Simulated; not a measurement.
# Na on Al(100): change of the work function, part 3 of 6

Aim: the work function of Al(100) at several coverages of Na (hollow site), and the dipole that each adsorbate carries.

Plane-wave DFT, PBE, built-in PAW (the session's first sound run).

So far, work function, upper face (eV): step 2 (the clean slab) 4.32; step 3 (37 atoms, coverage 0.111 ML, cell 3x3) 2.69.

### Step 4. Adsorbate added, k-mesh 5×5×1, coverage 0.25 ML

System of this step: Na/Al(100). The cell holds 17 atoms: 16 Al and 1 Na. Its edges and angles: a = 5.728 Å, b = 5.728 Å, c = 26.438 Å, α = 90.0°, β = 90.0°, γ = 90.0°. Vacuum lies along c.

Another coverage, to see how the dipoles act on each other as their distance changes.

input.yaml

```yaml
crystal:
  lattice:
    - [5.7275649276, 0.0, 0.0]
    - [0.0, 5.7275649276, 0.0]
    - [0.0, 0.0, 26.4377187605]
  atoms:
    - { symbol: Al, position: [0.25, 0.25, 0.340422715] }
    - { symbol: Al, position: [0.0, 0.0, 0.4170178259] }
    - { symbol: Al, position: [0.25, 0.25, 0.4966342704] }
    - { symbol: Al, position: [0.0, 0.0, 0.5751631858] }
    - { symbol: Al, position: [0.25, 0.75, 0.340422715] }
    - { symbol: Al, position: [0.0, 0.5, 0.4170178259] }
    - { symbol: Al, position: [0.25, 0.75, 0.4966342704] }
    - { symbol: Al, position: [0.0, 0.5, 0.5751631858] }
    - { symbol: Al, position: [0.75, 0.25, 0.340422715] }
    - { symbol: Al, position: [0.5, 0.0, 0.4170178259] }
    - { symbol: Al, position: [0.75, 0.25, 0.4966342704] }
    - { symbol: Al, position: [0.5, 0.0, 0.5751631858] }
    - { symbol: Al, position: [0.75, 0.75, 0.340422715] }
    - { symbol: Al, position: [0.5, 0.5, 0.4170178259] }
    - { symbol: Al, position: [0.75, 0.75, 0.4966342704] }
    - { symbol: Al, position: [0.5, 0.5, 0.5751631858] }
    - { symbol: Na, position: [0.25, 0.25, 0.659577285] }
kpoints:
  mp_grid: { grid: [5, 5, 1] }
hamiltonian:
  xc: pbe
scf:
  occupations: { method: fermi_dirac, width: 0.1 }
  convergence: { dr2_threshold: 1.0e-08 }
efield:
  axis: 3
  dipole_correction: true
  ramp_position: 0.97
  ramp_width: 0.06
relax:
  f_tol: 0.02
  max_steps: 60
  constraints: [{ sites: [0, 1, 4, 5, 8, 9, 12, 13] }]
output:
  bader: true
  dos: { projected: true, e_range: [-8, 4] }
  write_potential: true
  write_density: true
  volumetric_format: npy
  elf: true
```

The run is started by

```sh
$ dft run input.yaml --threads 4 --pin off --max-ram 6144MiB --backend cpu --events-out ev --progress --plain --runs-dir out
```

Numbers of over 12 decimals in the logs are rounded to 6 here.

What it wrote:

```text
[...]
Crystal: 17 atoms, lattice volume = 867.289 Å³
Basis set: ecut = 420 eV, 17013 PW (Γ), exchange–correlation on 80×80×360 points (8 copies of the dense FFT grid, shifted against one another)
Bands: 46, of which v1, the nominal top of the filled ones, is band 29 counted from 1 (28 counted from 0)
Symmetry: 8 space group operations
[...]
k-points: 6 of 25
[...]
SCF iter   1: F=—  HF=-10082.883907 eV  |F-HF|=—  |Δ(HF+E_count)|=         —  Δρ=1.03e-3  dr2=6.45e-2  ethr=1.77e-3  p=0.426 e·Å  D=8.88e-2 V/Å  ΔV_dip=-2.35 eV  dr2_dipole=1.64e-2  V_vac-E_F(+/−)=1.80/4.15 eV  ⟨swp⟩=17.3  Hψ=2144  notcnv=0
[...]
SCF iter   8: F=-10082.891679 eV  HF=-10082.891679 eV  |F-HF|=8.71e-10  |Δ(HF+E_count)|=   1.11e-8  Δρ=2.06e-7  dr2=7.14e-10  ethr=1.75e-11  p=0.472 e·Å  D=9.85e-2 V/Å  ΔV_dip=-2.60 eV  dr2_dipole=2.83e-11  V_vac-E_F(+/−)=1.68/4.28 eV  ⟨swp⟩=13.8  Hψ=1794  notcnv=0
SCF 1 converged in 8 iterations: F = -10082.891679 eV  dr2 = 7.14e-10
[...]
relax step   1: F+E_penalty+E_count = -10082.89167944 eV  Δ(F+E_penalty+E_count) = +0.000e0 eV  max|allowed force component| = 2.433e-1 eV/Å  Δτ_max = 0.0000 Å  (8 SCF iters, accepted)
[...]
SCF iter   8: F=-10082.912761 eV  HF=-10082.912761 eV  |F-HF|=6.18e-11  |Δ(HF+E_count)|=  4.29e-10  Δρ=2.01e-7  dr2=1.03e-9  ethr=1.75e-11  p=0.473 e·Å  D=9.87e-2 V/Å  ΔV_dip=-2.61 eV  dr2_dipole=1.17e-10  V_vac-E_F(+/−)=1.68/4.29 eV  ⟨swp⟩=9.3  Hψ=1607  notcnv=0
SCF 2 converged in 8 iterations: F = -10082.912761 eV  dr2 = 1.03e-9
relax step   2: F+E_penalty+E_count = -10082.91276095 eV  Δ(F+E_penalty+E_count) = -2.108e-2 eV  max|allowed force component| = 9.803e-2 eV/Å  Δτ_max = 0.0407 Å  (8 SCF iters, accepted)
SCF iter   1: F=—  HF=-10082.915104 eV  |F-HF|=—  |Δ(HF+E_count)|=         —  Δρ=2.58e-4  dr2=3.26e-3  ethr=2.07e-4  p=0.473 e·Å  D=9.87e-2 V/Å  ΔV_dip=-2.61 eV  dr2_dipole=3.04e-4  V_vac-E_F(+/−)=1.68/4.29 eV  ⟨swp⟩=3.2  Hψ=609  notcnv=0  defer=2
[...]
SCF iter   7: F=-10082.915429 eV  HF=-10082.915429 eV  |F-HF|=1.20e-9  |Δ(HF+E_count)|=   2.72e-8  Δρ=2.39e-7  dr2=1.25e-9  ethr=1.75e-11  p=0.472 e·Å  D=9.84e-2 V/Å  ΔV_dip=-2.60 eV  dr2_dipole=1.60e-12  V_vac-E_F(+/−)=1.69/4.29 eV  ⟨swp⟩=11.7  Hψ=1850  notcnv=0
SCF 3 converged in 7 iterations: F = -10082.915429 eV  dr2 = 1.25e-9
relax step   3: F+E_penalty+E_count = -10082.91542905 eV  Δ(F+E_penalty+E_count) = -2.668e-3 eV  max|allowed force component| = 1.833e-2 eV/Å  Δτ_max = 0.0463 Å  (7 SCF iters, accepted)
[...]
the band table was solved once a step of the walk had ended and its energy, with any forces and stress, was formed, with the checks that follow a solve (1699 applications of the Hamiltonian). They found nothing against the state; the energy, forces and stress were not computed again (output.eigenvalues in the input reference)
SCF converged after 7 iterations
Free energy (F): -10082.915429 eV
[...]
Internal energy: -10082.650572 eV  (E = F + TS)
E sigma→0 (E₀):  -10082.783000 eV
Entropy (-TS):   -0.264857 eV (-15.580 meV/atom)
Fermi energy:    0.554564 eV
Dipole field:    D = 0.098392 V/Å  (p = 0.471589 e·Å, saw-weighted, corrected)
Work function:   Φ+ = 1.6870 eV   Φ− = 4.2883 eV
[...]
--- Forces (eV/Å), atoms counted from 1 ---
  atom   1  Al    -0.00000000     0.00000000    -0.15257693
  atom   2  Al     0.00351380     0.00351380     0.15948407
  atom   3  Al    -0.00000000     0.00000000     0.00443813
  atom   4  Al     0.00442666     0.00442666    -0.00992525
  atom   5  Al     0.00000000     0.00000000    -0.15331334
  atom   6  Al     0.00351380    -0.00351380     0.15948407
  atom   7  Al    -0.00000000     0.00000000     0.00004000
  atom   8  Al     0.00442666    -0.00442666    -0.00992525
  atom   9  Al     0.00000000     0.00000000    -0.15331334
  atom  10  Al    -0.00351380     0.00351380     0.15948407
  atom  11  Al     0.00000000     0.00000000     0.00004000
  atom  12  Al    -0.00442666     0.00442666    -0.00992525
  atom  13  Al     0.00000000     0.00000000    -0.15019121
  atom  14  Al    -0.00351380    -0.00351380     0.15948407
  atom  15  Al    -0.00000000     0.00000000    -0.01169359
  atom  16  Al    -0.00442666    -0.00442666    -0.00992525
  atom  17  Na    -0.00000000     0.00000000     0.01833318
  max |Σ_I F_I| component: 1.84e-6 eV/Å
--- Band table (eV; the first three rows and the last of 6) ---
  k-point 0: bands = [... 25 lower, -0.4739, -0.4474, 0.3018, 0.3018, 0.3620, 0.4542, 0.6902, 0.8285, ... 13 higher]
  k-point 1: bands = [... 25 lower, -0.2509, 0.3898, 0.4450, 0.4918, 0.5736, 0.7992, 0.8794, 0.8992, ... 13 higher]
  k-point 2: bands = [... 25 lower, -0.6718, -0.3339, -0.0543, 0.9637, 1.0569, 1.1092, 1.3622, 1.7797, ... 13 higher]
  k-point 5: bands = [... 25 lower, 0.3196, 0.5444, 0.5602, 0.7029, 0.9500, 1.2008, 1.2475, 1.9337, ... 13 higher]
--- Relaxed structure (3 steps of the walk, 3 accepted, 0 SCFs on fresh bases) ---
  F+E_penalty+E_count = -10082.91542905 eV   max|allowed force component| = 1.833e-2 eV/Å
  atoms:
    - { symbol: Al, position: [0.250000, 0.250000, 0.340422715] }
    - { symbol: Al, position: [0.0, 0.0, 0.417018] }
    - { symbol: Al, position: [0.250000, 0.250000, 0.497433] }
    - { symbol: Al, position: [-0.00428228, -0.00428228, 0.574725] }
    - { symbol: Al, position: [0.250000, 0.750000, 0.340422715] }
    - { symbol: Al, position: [0.0, 0.500000, 0.417018] }
    - { symbol: Al, position: [0.250000, 0.750000, 0.496938] }
    - { symbol: Al, position: [-0.00428228, 0.504282, 0.574725] }
    - { symbol: Al, position: [0.750000, 0.250000, 0.340422715] }
    - { symbol: Al, position: [0.500000, 0.0, 0.417018] }
    - { symbol: Al, position: [0.750000, 0.250000, 0.496938] }
    - { symbol: Al, position: [0.504282, -0.00428228, 0.574725] }
    - { symbol: Al, position: [0.750000, 0.750000, 0.340422715] }
    - { symbol: Al, position: [0.500000, 0.500000, 0.417018] }
    - { symbol: Al, position: [0.750000, 0.750000, 0.496168] }
    - { symbol: Al, position: [0.504282, 0.504282, 0.574725] }
    - { symbol: Na, position: [0.250000, 0.250000, 0.661567] }
--- Bader charges: 17 sites ---
  site symbol  charge [e]  shift [e]
     0     Al      0.0214     0.0000
     1     Al     -0.0075     0.0000
     2     Al     -0.0452     0.0000
     3     Al     -0.1676     0.0000
     4     Al      0.0185     0.0000
     5     Al     -0.0075     0.0000
     6     Al     -0.0238     0.0000
     7     Al     -0.1676     0.0000
     8     Al      0.0185     0.0000
     9     Al     -0.0075     0.0000
    10     Al     -0.0238     0.0000
    11     Al     -0.1676     0.0000
    12     Al      0.0134     0.0000
    13     Al     -0.0075     0.0000
    14     Al      0.0060     0.0000
    15     Al     -0.1676     0.0000
    16     Na      0.7154     0.0001
  estimated error of the sums over rays = 2.4e-4 e
```

The job ended after 78 s (4 threads of Arm Neoverse N1, shared host; peak memory 1.2 GiB; 5.2 min of CPU time).

Relaxation path:

```
step  energy less that of the first step (eV)  largest force component (eV/Å)
   1                                   0.0000                          0.2433
   2                                  -0.0211                          0.0980
   3                                  -0.0238                          0.0183
```

The run keeps the 8 symmetry operations that it works with, so distortions that break them were not tested.

The atoms that moved most (Å):

| atom | dx | dy | dz | length |
| --- | --- | --- | --- | --- |
| Na17 | 0.000 | 0.000 | 0.053 | 0.053 |
| Al16 | 0.025 | 0.025 | -0.012 | 0.037 |
| Al12 | 0.025 | -0.025 | -0.012 | 0.037 |
| Al8 | -0.025 | 0.025 | -0.012 | 0.037 |
| Al4 | -0.025 | -0.025 | -0.012 | 0.037 |
| Al3 | 0.000 | 0.000 | 0.021 | 0.021 |
| Al15 | 0.000 | 0.000 | -0.012 | 0.012 |
| Al11 | 0.000 | 0.000 | 0.008 | 0.008 |

The relaxed structure:

```
Al Na
1.0
     5.72756    0.00000    0.00000
     0.00000    5.72756    0.00000
     0.00000    0.00000   26.43772
Al Na
16 1
Direct
  0.25000 0.25000 0.34042
  0.00000 0.00000 0.41702
  0.25000 0.25000 0.49743
  0.99572 0.99572 0.57473
  0.25000 0.75000 0.34042
  0.00000 0.50000 0.41702
  0.25000 0.75000 0.49694
  0.99572 0.50428 0.57473
  0.75000 0.25000 0.34042
  0.50000 0.00000 0.41702
  0.75000 0.25000 0.49694
  0.50428 0.99572 0.57473
  0.75000 0.75000 0.34042
  0.50000 0.50000 0.41702
  0.75000 0.75000 0.49617
  0.50428 0.50428 0.57473
  0.25000 0.25000 0.66157
```

This step gave:

- energy at zero smearing: -10082.7830 eV
- work function, upper face: 1.687 eV
- work function, lower face: 4.288 eV
- dipole along the normal: 0.4716 e·Å
- step between the vacuum levels: -2.601 eV

The density of states has structure finer than the step of the table below, so its rows give means over 0.25 eV, whole bins alone (the curve runs from -8 to 1.98 eV). Peaks (eV: height): -4.840: 26.1, -2.260: 15.9, -0.240: 17.7, 0.570: 16.9, 0.660: 28.9, 1.380: 17.7, 1.890: 18.5.

The density of states by energy, zero at the Fermi level; means over each step:

| energy (eV) | density of states (states/eV a cell) |
| --- | --- |
| -7.75 | 1.94 |
| -7.50 | 5.23 |
| -7.25 | 3.15 |
| -7.00 | 3.54 |
| -6.75 | 3.57 |
| -6.50 | 4.31 |
| -6.25 | 3.49 |
| -6.00 | 7.62 |
| -5.75 | 4.31 |
| -5.50 | 4.06 |
| -5.25 | 2.05 |
| -5.00 | 1.99 |
| -4.75 | 9.41 |
| -4.50 | 5.42 |
| -4.25 | 5.27 |
| -4.00 | 6.04 |
| -3.75 | 7.08 |
| -3.50 | 4.69 |
| -3.25 | 4.75 |
| -3.00 | 5.69 |
| -2.75 | 9.37 |
| -2.50 | 3.88 |
| -2.25 | 7.60 |
| -2.00 | 7.97 |
| -1.75 | 7.55 |
| -1.50 | 9.05 |
| -1.25 | 5.56 |
| -1.00 | 4.38 |
| -0.75 | 6.15 |
| -0.50 | 8.45 |
| -0.25 | 10.1 |
| 0.00 | 6.01 |
| 0.25 | 6.37 |
| 0.50 | 12.7 |
| 0.75 | 11.2 |
| 1.00 | 6.36 |
| 1.25 | 7.66 |
| 1.50 | 6.95 |
| 1.75 | 9.43 |

Projected DOS per atom over height of the atomic layer and energy from the Fermi level. Layers: Al4 Al4 Al4 Al4 Na from below.

Ten even steps from '_' (0.01 states/eV) to '@' (1.12 states/eV), each cell a mean:
```
++--==++..
--::::====
--------@@
========##
==::::++..
==----++__
--::::--__
==----++__
==--====__
--::::--__
==----==__
::::::::__
--------__
--::::--__
--------__
........__
..::::..__
::----::__
..::::::__
..::::..__
..::::..__
........__
```
Columns: height of the atomic layer (Å) from 9 to 17.5 (not evenly spaced); rows upwards: energy from the Fermi level (eV) from -7.96 to 1.95.

Valence density in the ca plane at fractional y = 0.250, with atoms of Al and Na within 0.2 Å of it. It is the smooth field of the valence electrons, not physical close to the nuclei.

Values in units of 1e0 e/Å³, 8 rows by 16 columns, each cell a mean:
```
0.2 0.2 0.2 0.2 0.2 0.2 0.2 0.1 0.1 0.0 0.0 0.0 0.0 0.0 0.0 0.0
0.1 0.1 0.1 0.1 0.1 0.1 0.1 0.1 0.0 0.0 0.0 0.0 0.0 0.0 0.0 0.0
0.1 0.2 0.2 0.1 0.2 0.2 0.2 0.1 0.0 0.0 0.0 0.0 0.0 0.0 0.0 0.0
0.2 0.2 0.2 0.2 0.2 0.2 0.2 0.2 0.1 0.0 0.0 0.0 0.0 0.0 0.0 0.0
0.2 0.2 0.2 0.2 0.2 0.2 0.2 0.1 0.1 0.2 0.0 0.0 0.0 0.0 0.0 0.0
0.1 0.1 0.1 0.1 0.1 0.1 0.1 0.1 0.9 8.2 0.2 0.0 0.0 0.0 0.0 0.0
0.1 0.2 0.2 0.1 0.2 0.2 0.2 0.1 0.5 4.8 0.1 0.0 0.0 0.0 0.0 0.0
0.2 0.2 0.2 0.2 0.2 0.2 0.2 0.2 0.1 0.1 0.0 0.0 0.0 0.0 0.0 0.0
```
Columns run along c (16.0 Å, from fractional 0.32 to 0.92 of the cell), rows up along a (5.7 Å). Atoms in or near the plane, at fractional coordinates: Al at (0.34, 0.25), Al at (0.50, 0.25), Al at (0.34, 0.75), Al at (0.50, 0.75), Na at (0.66, 0.25).

ELF in the ca plane at fractional y = 0.250, with atoms of Al and Na within 0.2 Å of it. It is the smooth field of the valence electrons, not physical close to the nuclei.

Ten even steps from '0' (0.00) to '9' (0.80), each cell a mean:
```
99987777766778877777887542100000000000000000
98667765556775577655555432100000000000000000
83114643346621136543332211000000000000000000
72512543235512115532221110000000000000000000
83114643346631136543332211000000000000000000
98667765556775577655655432100000000000000000
99987777766777877777887542100000000000000000
99987777776777777778887510000000000000000000
99887766666777787666775101100001000000000000
95336654446752257544442046640000100000000000
72313543235611125532220274662000110000000000
72313543235611125532220274562000110000000000
95336654446752257644442047640000100000000000
99987776666777787666775101100001000000000000
99987777776777777778887510000000000000000000
```
Columns run along c (16.0 Å, from fractional 0.32 to 0.92 of the cell), rows up along a (5.7 Å). Atoms in or near the plane, at fractional coordinates: Al at (0.34, 0.25), Al at (0.50, 0.25), Al at (0.34, 0.75), Al at (0.50, 0.75), Na at (0.66, 0.25).

Electrostatic potential energy in the ca plane at fractional y = 0.250, with atoms of Al and Na within 0.2 Å of it. With pseudopotentials it is smooth inside the atoms' cores, unlike the true potential.

Values in eV, 8 rows by 16 columns, each cell a mean:
```
 -6  -5   0   1  -5  -6   1   2   4   3   3   3   3   3   3   3
-13 -12   1   1 -12 -12   0   4   4   4   3   3   3   3   3   3
-13 -12   1   1 -12 -13   1   3   4   4   3   3   3   3   3   3
 -2  -2   0   1  -2  -2   1   1   3   2   2   3   3   3   3   3
 -6  -5   0   1  -5  -6   1   2   1  -4   0   2   3   3   3   3
-13 -12   1   1 -12 -12   0   3  -6 -18  -4   2   3   3   3   3
-13 -12   1   1 -12 -13   1   3  -4 -15  -3   2   3   3   3   3
 -3  -2   0   1  -2  -2   1   1   2  -1   1   2   3   3   3   3
```
Columns run along c (16.0 Å, from fractional 0.32 to 0.92 of the cell; values clipped at the 3rd and 97th percentile), rows up along a (5.7 Å). Atoms in or near the plane, at fractional coordinates: Al at (0.34, 0.25), Al at (0.50, 0.25), Al at (0.34, 0.75), Al at (0.50, 0.75), Na at (0.66, 0.25).

The relaxation took 3 steps and lowered the energy by 0.024 eV; the largest force on the free atoms ends at 0.018 eV/Å.

By hand: a sheet of dipoles makes a step −p/(ε₀A) in the electron's potential. With e/ε₀ = 180.95 V·Å, p = 0.4716 e·Å and A = 32.80 Å², that is −180.95 × (0.4716) / 32.80 = -2.601 eV, and the two vacuum levels of the run differ by -2.601 eV.

The covered face has 1.69 eV, -2.63 eV against the clean one; the bare back face has moved by -0.04 eV, a measure of how thin the slab is.

### Step 5. Adsorbate added, k-mesh 5×5×1, coverage 0.5 ML

System of this step: Na/Al(100). The cell holds 18 atoms: 16 Al and 2 Na. Cell: a = 5.728 Å, b = 5.728 Å, c = 26.438 Å, α = 90.0°, β = 90.0°, γ = 90.0°. Vacuum lies along c.

Another coverage, to see how the dipoles act on each other as their distance changes.

input.yaml, as its differences from that of step 4:

```diff
@@ -23,2 +23,3 @@
     - { symbol: Na, position: [0.25, 0.25, 0.659577285] }
+    - { symbol: Na, position: [0.75, 0.75, 0.659577285] }
 kpoints:
@@ -45,2 +46 @@
   volumetric_format: npy
-  elf: true
```

What it wrote:

```text
[...]
Crystal: 18 atoms, lattice volume = 867.289 Å³
Basis set: ecut = 420 eV, 17013 PW (Γ), exchange–correlation on 80×80×360 points (8 copies of the dense FFT grid, shifted against one another)
Bands: 51, of which v1, the nominal top of the filled ones, is band 33 counted from 1 (32 counted from 0)
Symmetry: 16 space group operations
[...]
2     Al     -0.0131     0.0000
     3     Al     -0.2844     0.0000
     4     Al      0.0142     0.0000
     5     Al     -0.0041     0.0000
     6     Al     -0.0180     0.0000
     7     Al     -0.2844     0.0000
[...]
14     Al     -0.0131     0.0000
    15     Al     -0.2844     0.0000
    16     Na      0.5818     0.0001
    17     Na      0.5818     0.0001
  estimated error of the sums over rays = 2.7e-4 e
[key lines of the parts left out:]
SCF converged after 6 iterations
Free energy (F): -11569.660928 eV
Fermi energy:    0.453797 eV
Dipole field:    D = 0.059214 V/Å  (p = 0.283811 e·Å, saw-weighted, corrected)
Work function:   Φ+ = 2.7380 eV   Φ− = 4.3036 eV
```

It took 89 s on 4 threads; peak memory 1.3 GiB; 5.8 min of CPU time.

Relaxation path:

```csv
step,energy less that of the first step (eV),largest force component (eV/Å)
1,0.0000,0.4915
2,-0.0822,0.2435
3,-0.1138,0.0441
4,-0.1150,0.0084
```

The run keeps the 16 symmetry operations that it works with, so distortions that break them were not tested.

The atoms that moved most (Å):

```csv
atom,dx,dy,dz,length
Na18,0.000,0.000,0.244,0.244
Na17,0.000,0.000,0.244,0.244
Al7,0.000,0.000,0.012,0.012
Al11,0.000,0.000,0.012,0.012
Al12,0.000,0.000,-0.012,0.012
Al16,0.000,0.000,-0.012,0.012
Al8,0.000,0.000,-0.012,0.012
Al4,0.000,0.000,-0.012,0.012
```

Running mean over 2.025 Å of the planar mean; the ramp of the sawtooth is left out. The electron's electrostatic potential energy less the Fermi level by z:

```
z (Å)  electron's electrostatic potential energy less the Fermi level (eV)
    4                                                                 4.30
    5                                                                 4.30
    6                                                                 4.24
    7                                                                 3.52
    8                                                               -0.450
    9                                                                -4.10
   10                                                                -4.55
   11                                                                -4.55
   12                                                                -4.26
   13                                                                -4.46
   14                                                                -4.44
   15                                                                -4.26
   16                                                                -1.92
   17                                                               -0.631
   18                                                               -0.998
   19                                                                 1.13
   20                                                                 2.35
   21                                                                 2.65
   22                                                                 2.72
   23                                                                 2.73
```

The relaxation took 4 steps and lowered the energy by 0.12 eV; the largest force on the free atoms ends at 0.0084 eV/Å.

The covered face has 2.74 eV, -1.58 eV against the clean one; the bare back face has moved by -0.03 eV, a measure of how thin the slab is.

### Step 6. Work function against coverage

This step: plane-wave DFT, PBE, built-in PAW; work function against coverage.

The runs are now put side by side.

This step gave:

```
work function of the clean face     : 4.315 eV
largest change of the work function : -2.628 eV
```

Table of work function of the covered face by coverage:

```
coverage (adsorbates/nm²)  work function of the covered face (eV)
                     0.00                                    4.32
                     1.35                                    2.69
                     3.05                                    1.69
                     6.10                                    2.74
```

The dipole per adsorbate comes from the change of the cell's dipole. Coverage, by row:

```csv
coverage (1/nm²),coverage (ML),work function (eV),change (eV),"dipole per adsorbate, positive end outwards (debye)",mean height of the added atoms over the highest substrate atom (Å)
1.355,0.1111,2.689,-1.626,3.138,2.348
3.048,0.25,1.687,-2.628,2.252,2.296
6.097,0.5,2.738,-1.577,0.675,2.487
```

[end of part 3 of 6]

[Logs are printed without paths, hosts, clocks, repeated set-up lines and the standing remarks that a program may print on its own settings, such as how far it seeks lower states.]

[Hosts, paths, dates, database ids (printed as entryN), source tags and the programs' standing remarks are cut or masked in the printed files.]

[Maps of the electrostatic potential energy from the program leave out the sawtooth potential of an applied field or a dipole correction, so their vacuum need not be flat; planar profiles and work functions include it.]

[The density of states shown here was stored with 400 of the rows of the run's finer table, so its peaks can read low, often by over a quarter, or be missed, and its means over a window can be off by a tenth or more.]
